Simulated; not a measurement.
# Offsets and T(E) for ZrS2/SnS2, part 4 of 4

Wanted: offsets, T(E) and decay with thickness for ZrS2/SnS2. The lead is ZrS2 1T layers and the layer set into it SnS2 1T layers, on a common net of side 3.675 Å (+0.1 % and -0.1 % against typed lattice constants near PBE's). Layer spacings come from each crystal relaxed along the normal on that net, and the joins take the mean spacing. The first steps treat the bulk crystals alone.

PBE+D3(BJ) DFT, plane waves, PAW files (the session's first sound run).

So far. Step 10 (Relaxation): The largest force component on a free atom ends at 0.018 eV/Å. Step 11 (T(E) with relaxed joins, stack ZrS2 12 / SnS2 6 …): At the listed wavevectors the lead's channels close after -0.31 eV and open again at +0.44 eV (grid energies). At +0.64 eV, 0.2 eV over the upper of these grid energies, the mean transmission is 0, and at -0.51 eV it is 0.25. In the worse lead the potential repeats within 5.2 meV, which the program lets pass.

## 12. Band offsets on the relaxed joins

This step: Band offsets by the line-up of averaged potentials, PBE DFT, plane waves, PAW files.

The spacings at the joins set the interface dipole, so the alignment is repeated on the relaxed stack.

File align.yaml:

```yaml
offset:
  left: { bulk: { run: ZrS2.run }, window: [6.175, 13.773], period: 5.6947 }
  right: { bulk: { run: SnS2.run }, window: [24.237, 30.035], period: 5.7984 }
  interface: { run: relaxed.run, axis: 3 }
```

Launch:

```console
$ dft align-bands align.yaml -- --threads 4 --pin off
```

Numbers of over 12 decimals in the logs are rounded to 6 here.

Output:

```text
valence offset -0.349 eV, conduction offset +0.134 eV (right less left)
[...]
line-up +1.9874 eV
```

Run time: 0.07 s. Hardware: 4 threads of Intel Xeon Platinum 8488C (Sapphire Rapids), shared host.

The valence offset is -0.35 eV. Inside the windows the averaged potential varies by 0.0036 eV at most, within the program's limit of 0.03 eV. By hand: the valence edge lies +3.692 eV from the mean potential in the first crystal and +1.355 eV in the second, and the means differ by +1.987 eV across the join, so the offset is (+1.355) − (+3.692) + (+1.987) = -0.349 eV.

## 13. The same cell, other settings

This step: PBE DFT, plane waves, PAW files; ballistic transmission by layer matching, the first crystal as both leads; changed: basis.ecutrho_ratio = 6, scf.initial_density.chi_scale = 0.3.

System of this step: ZrS2 (12) / SnS2 (3). The cell holds 15 atoms: 10 S, 4 Zr and 1 Sn. Cell: a = 3.675 Å, b = 3.675 Å, c = 28.577 Å, α = 90.0°, β = 90.0°, γ = 120.0°. Regions: 0: ZrS2, 12 atoms (8 S and 4 Zr); 1: SnS2, 3 atoms (2 S and 1 Sn). The structure's axis is c.

This run repeats an earlier one, its twin (the barrier run, ZrS2 12 / SnS2 3), with two settings changed (scf.initial_density.chi_scale, basis.ecutrho_ratio; files written aside). It is meant to test whether the numerical route changes the result or only the time and whether the cutoff of the density is converged. Where the input is shown as a difference, that is against the step before, not the twin.

File input.yaml:

```yaml
crystal:
  lattice:
    - [3.675, 0.0, 0.0]
    - [-1.8375, 3.1826433589, 0.0]
    - [0.0, 0.0, 28.5770947282]
  atoms:
    - { symbol: S, position: [0.3333333333, 0.6666666667, 0.0] }
    - { symbol: Zr, position: [0.0, 0.0, 0.0504328167] }
    - { symbol: S, position: [0.6666666667, 0.3333333333, 0.1008656333] }
    - { symbol: S, position: [0.3333333333, 0.6666666667, 0.1992743997] }
    - { symbol: Zr, position: [0.0, 0.0, 0.2497072164] }
    - { symbol: S, position: [0.6666666667, 0.3333333333, 0.3001400331] }
    - { symbol: S, position: [0.3333333333, 0.6666666667, 0.3985487994] }
    - { symbol: Zr, position: [0.0, 0.0, 0.4489816161] }
    - { symbol: S, position: [0.6666666667, 0.3333333333, 0.4994144328] }
    - { symbol: S, position: [0.3333333333, 0.6666666667, 0.5978231991] }
    - { symbol: Zr, position: [0.0, 0.0, 0.6482560158] }
    - { symbol: S, position: [0.6666666667, 0.3333333333, 0.6986888325] }
    - { symbol: S, position: [0.3333333333, 0.6666666667, 0.7976853396] }
    - { symbol: Sn, position: [0.0, 0.0, 0.8493444162] }
    - { symbol: S, position: [0.6666666667, 0.3333333333, 0.9010034929] }
kpoints:
  mp_grid: { grid: [8, 8, 1] }
scf:
  occupations: { method: fermi_dirac, width: 0.02585 }
  max_iter: 120
  initial_density: { chi_scale: 0.3 }
hamiltonian:
  xc: pbe
output:
  eigenvalues: true
  transmission:
    leads: [[4, 7]]
    kpoints: [[0.0, 0.0], [0.0, 0.5]]
    e_range: [-1.86, 2.34]
    de: 0.05
  write_potential: true
  write_density: true
  volumetric_format: npy
basis:
  ecutrho_ratio: 6
```

Launch:

```console
$ dft run input.yaml --threads 4 --pin off --max-ram 10240MiB --backend cpu --events-out ev --progress --plain --runs-dir out
```

Output:

```text
[...]
Crystal: 15 atoms, lattice volume = 334.244 Å³
Basis set: ecut = 420 eV, 6551 PW (Γ)
Bands: 76, of which v1, the nominal top of the filled ones, is band 61 counted from 1 (60 counted from 0)
Symmetry: 12 space group operations
[...]
k-points: 10 of 64
[...]
SCF iter   1: F=—  HF=-31875.803549 eV  |F-HF|=—  |Δ(HF+E_count)|=         —  Δρ=2.56e-1  dr2=1.36e3  ethr=3.10e-3  ⟨swp⟩=6.9  Hψ=3155  notcnv=0
[...]
SCF iter  19: F=-31799.779997 eV  HF=-31799.779997 eV  |F-HF|=1.65e-8  |Δ(HF+E_count)|=   1.50e-8  Δρ=1.01e-6  dr2=2.32e-8  ethr=8.20e-11  ⟨swp⟩=12.2  Hψ=2688  notcnv=0
SCF 1 converged in 19 iterations: F = -31799.779997 eV  dr2 = 2.32e-8
[...]
transmission: 8 of 80 steps passed
transmission: 16 of 80 steps passed
[...]
transmission: 80 of 80 steps passed
SCF converged after 19 iterations
Free energy (F): -31799.779997 eV
[...]
Internal energy: -31799.779997 eV  (E = F + TS)
E sigma→0 (E₀):  -31799.779997 eV
Entropy (-TS):   -0.000000 eV (-0.000 meV/atom)
Fermi energy:    7.800094 eV
[...]
--- Band table (eV; the first three rows and the last of 10) ---
  k-point 0: bands = [... 57 lower, 7.1034, 7.1474, 7.1474, 7.4344, 8.7844, 8.7844, 8.7984, 8.7984, ... 11 higher]
  k-point 1: bands = [... 57 lower, 6.8360, 6.8941, 7.0232, 7.3764, 8.8438, 8.8650, 8.8922, 8.9137, ... 11 higher]
  k-point 2: bands = [... 57 lower, 6.6347, 6.7405, 6.8834, 7.0146, 8.6343, 8.6438, 8.6692, 8.6968, ... 11 higher]
  k-point 9: bands = [... 57 lower, 5.8118, 5.8524, 6.2912, 6.3651, 9.3233, 9.3300, 9.3722, 9.3740, ... 11 higher]
--- Transmission ---
  basis      : 109 plane waves across, 40 finite elements along
  points     : 2, as listed
[...]
channels       : 0.000000e0 a spin
[...]
slowest decay  : 0.1256 /Å at (0.0000, 0.0000)
  junction   : crystal 0 to crystal 0, 9.98 to 32.87 Å
    transmission   : 0.000000e0 a spin
[...]
```

Run time: 9.9 s. Hardware: 4 threads; peak memory 1.1 GiB; 37 s of CPU time.

Numbers from this step:

```yaml
free_energy: -31799.7800 eV
fermi_energy: 7.800 eV
potential_step_in_the_lower_lead: 5.1 meV
```

One spin. The transmission, mean over the listed wavevectors by energy, zero at the Fermi level:

| energy (eV) | transmission, mean over the listed wavevectors |
| --- | --- |
| -1.86 | 0.863 |
| -1.76 | 0.995 |
| -1.61 | 1.04 |
| -1.51 | 1.01 |
| -1.41 | 0.993 |
| -1.31 | 0.959 |
| -1.16 | 0.492 |
| -1.06 | 0.490 |
| -0.96 | 0.486 |
| -0.86 | 0.480 |
| -0.71 | 0.490 |
| -0.61 | 0.447 |
| -0.51 | 0.412 |
| -0.36 | 0.239 |
| -0.26 | 0 |
| -0.16 | 0 |
| -0.06 | 0 |
| -0.01 | 0 |
| 0.09 | 0 |
| 0.19 | 0 |
| 0.29 | 0 |
| 0.39 | 0 |
| 0.49 | 0.475 |
| 0.54 | 0.291 |
| 0.64 | 0 |
| 0.74 | 0 |
| 0.84 | 0 |
| 0.99 | 8.4e-6 |
| 1.09 | 0 |
| 1.19 | 0 |
| 1.34 | 0 |
| 1.44 | 0 |
| 1.54 | 0 |
| 1.64 | 0 |
| 1.79 | 0 |
| 1.89 | 0.101 |
| 1.99 | 0.313 |
| 2.09 | 0.474 |
| 2.14 | 0.489 |
| 2.24 | 0 |
| 2.34 | 0 |

The mean transmission between -1.86 and +2.34 eV is 0.285 against 0.285 in the twin: no change within 1 %.

## 14. The same cell, other settings: basis.ecutwfc = "36.7 Ry" and hamiltonian.xc = "pbesol"

This step: PBEsol DFT, plane waves, PAW files; ballistic transmission by layer matching, the first crystal as both leads; changed: basis.ecutwfc = "36.7 Ry", hamiltonian.xc = "pbesol".

This run repeats an earlier one, its twin (the barrier run, ZrS2 12 / SnS2 3), with two settings changed (hamiltonian.xc, basis.ecutwfc; files written aside). It is meant to test how much rests on the functional and whether the cutoff is converged. Where the input is shown as a difference, that is against the step before, not the twin.

Edit input.yaml of step 13 so:

```diff
@@ -26,5 +26,4 @@
   max_iter: 120
-  initial_density: { chi_scale: 0.3 }
 hamiltonian:
-  xc: pbe
+  xc: pbesol
 output:
@@ -40,2 +39,2 @@
 basis:
-  ecutrho_ratio: 6
+  ecutwfc: "36.7 Ry"
```

Output:

```text
[...]
Crystal: 15 atoms, lattice volume = 334.244 Å³
Basis set: ecut = 499.328938 eV, 8517 PW (Γ)
Bands: 76, of which v1, the nominal top of the filled ones, is band 61 counted from 1 (60 counted from 0)
Symmetry: 12 space group operations
[...]
k-points: 10 of 64
[...]
SCF iter   1: F=—  HF=-31333.418035 eV  |F-HF|=—  |Δ(HF+E_count)|=         —  Δρ=5.26e-3  dr2=1.96e-1  ethr=1.77e-3  ⟨swp⟩=6.2  Hψ=3185  notcnv=0  defer=1
[...]
SCF iter   8: F=-31333.378618 eV  HF=-31333.378618 eV  |F-HF|=5.20e-8  |Δ(HF+E_count)|=   1.49e-7  Δρ=2.61e-6  dr2=8.76e-8  ethr=8.20e-11  ⟨swp⟩=10.0  Hψ=2769  notcnv=0
SCF 1 converged in 8 iterations: F = -31333.378618 eV  dr2 = 8.76e-8
[...]
transmission: 12 of 84 steps passed
transmission: 20 of 84 steps passed
[...]
transmission: 84 of 84 steps passed
SCF converged after 8 iterations
Free energy (F): -31333.378618 eV
[...]
Internal energy: -31333.378617 eV  (E = F + TS)
E sigma→0 (E₀):  -31333.378618 eV
Entropy (-TS):   -0.000000 eV (-0.000 meV/atom)
Fermi energy:    7.686315 eV
[...]
--- Band table (eV; the first three rows and the last of 10) ---
  k-point 0: bands = [... 57 lower, 7.0334, 7.0781, 7.0781, 7.3596, 8.6504, 8.6504, 8.6651, 8.6651, ... 11 higher]
  k-point 1: bands = [... 57 lower, 6.7597, 6.8075, 6.9390, 7.3023, 8.7081, 8.7303, 8.7589, 8.7814, ... 11 higher]
  k-point 2: bands = [... 57 lower, 6.5457, 6.6628, 6.7992, 6.9352, 8.4903, 8.5000, 8.5268, 8.5557, ... 11 higher]
  k-point 9: bands = [... 57 lower, 5.7193, 5.7585, 6.2015, 6.2748, 9.1884, 9.1933, 9.2367, 9.2405, ... 11 higher]
--- Transmission ---
  basis      : 121 plane waves across, 42 finite elements along
  points     : 2, as listed
[...]
channels       : 0.000000e0 a spin
[...]
slowest decay  : 0.1154 /Å at (0.0000, 0.0000)
  junction   : crystal 0 to crystal 0, 9.98 to 32.87 Å
    transmission   : 0.000000e0 a spin
[...]
```

The job ended after 10 s (4 threads; peak memory 1.2 GiB; 38 s of CPU time).

This step gave:

| Quantity | Value |
| --- | --- |
| free energy | -31333.3786 eV |
| Fermi energy | 7.686 eV |
| potential step in the lower lead | 5.6 meV |

One spin. Table of transmission, mean over the listed wavevectors by energy, zero at the Fermi level:

energy (eV), transmission, mean over the listed wavevectors and a bar:
```
    -1.86       0.87 #########################
    -1.76       0.98 ############################
    -1.61       1.05 ##############################
    -1.51       1.04 ##############################
    -1.41       0.99 ############################
    -1.31       0.98 ############################
    -1.16       0.57 ################
    -1.06       0.49 ##############
    -0.96       0.49 ##############
    -0.86       0.49 ##############
    -0.71       0.50 ##############
    -0.61       0.47 #############
    -0.51       0.43 ############
    -0.36       0.32 #########
    -0.26       0.00 
    -0.16       0.00 
    -0.06       0.00 
    -0.01       0.00 
     0.09       0.00 
     0.19       0.00 
     0.29       0.00 
     0.39       0.21 ######
     0.44       0.50 ##############
     0.54       0.10 ###
     0.64       0.00 
     0.74       0.00 
     0.84       0.00 
     0.99       0.00 
     1.09       0.00 
     1.19       0.00 
     1.34       0.00 
     1.44       0.00 
     1.54       0.00 
     1.64       0.00 
     1.79       0.00 
     1.89       0.14 ####
     1.99       0.35 ##########
     2.09       0.50 ##############
     2.24       0.00 
     2.34       0.00
```

The mean transmission between -1.86 and +2.34 eV is 0.295 against 0.285 in the twin: a change of +4 %.

## 15. Results

| Property | Result |
| --- | --- |
| valence-band offset (barrier less lead) | -0.349 eV |
| conduction-band offset (barrier less lead) | 0.134 eV |
| valence-band offset, relaxed joins | -0.349 eV |
| conduction-band offset, relaxed joins | 0.134 eV |

**Reading.** On joins as laid the valence offset is -0.35 eV and the conduction offset +0.13 eV. The second crystal's gap straddles the lead's (type I), so it is a barrier for electrons and for holes. The offsets join the lowest edges, whatever their valley, so carriers of one wavevector can meet a higher barrier. On relaxed joins the offsets are -0.35 and +0.13 eV, of the same type. A semilocal functional narrows gaps, and that error enters the offsets. The transmission is the mean over the listed wavevectors alone, without spin-orbit coupling.

[Logs are printed without paths, hosts, clocks, repeated set-up lines and the standing remarks that a program may print on its own settings, such as how far it seeks lower states.]

[Hosts, paths, dates, database ids (printed as entryN), source tags and the programs' standing remarks are cut or masked in the printed files.]
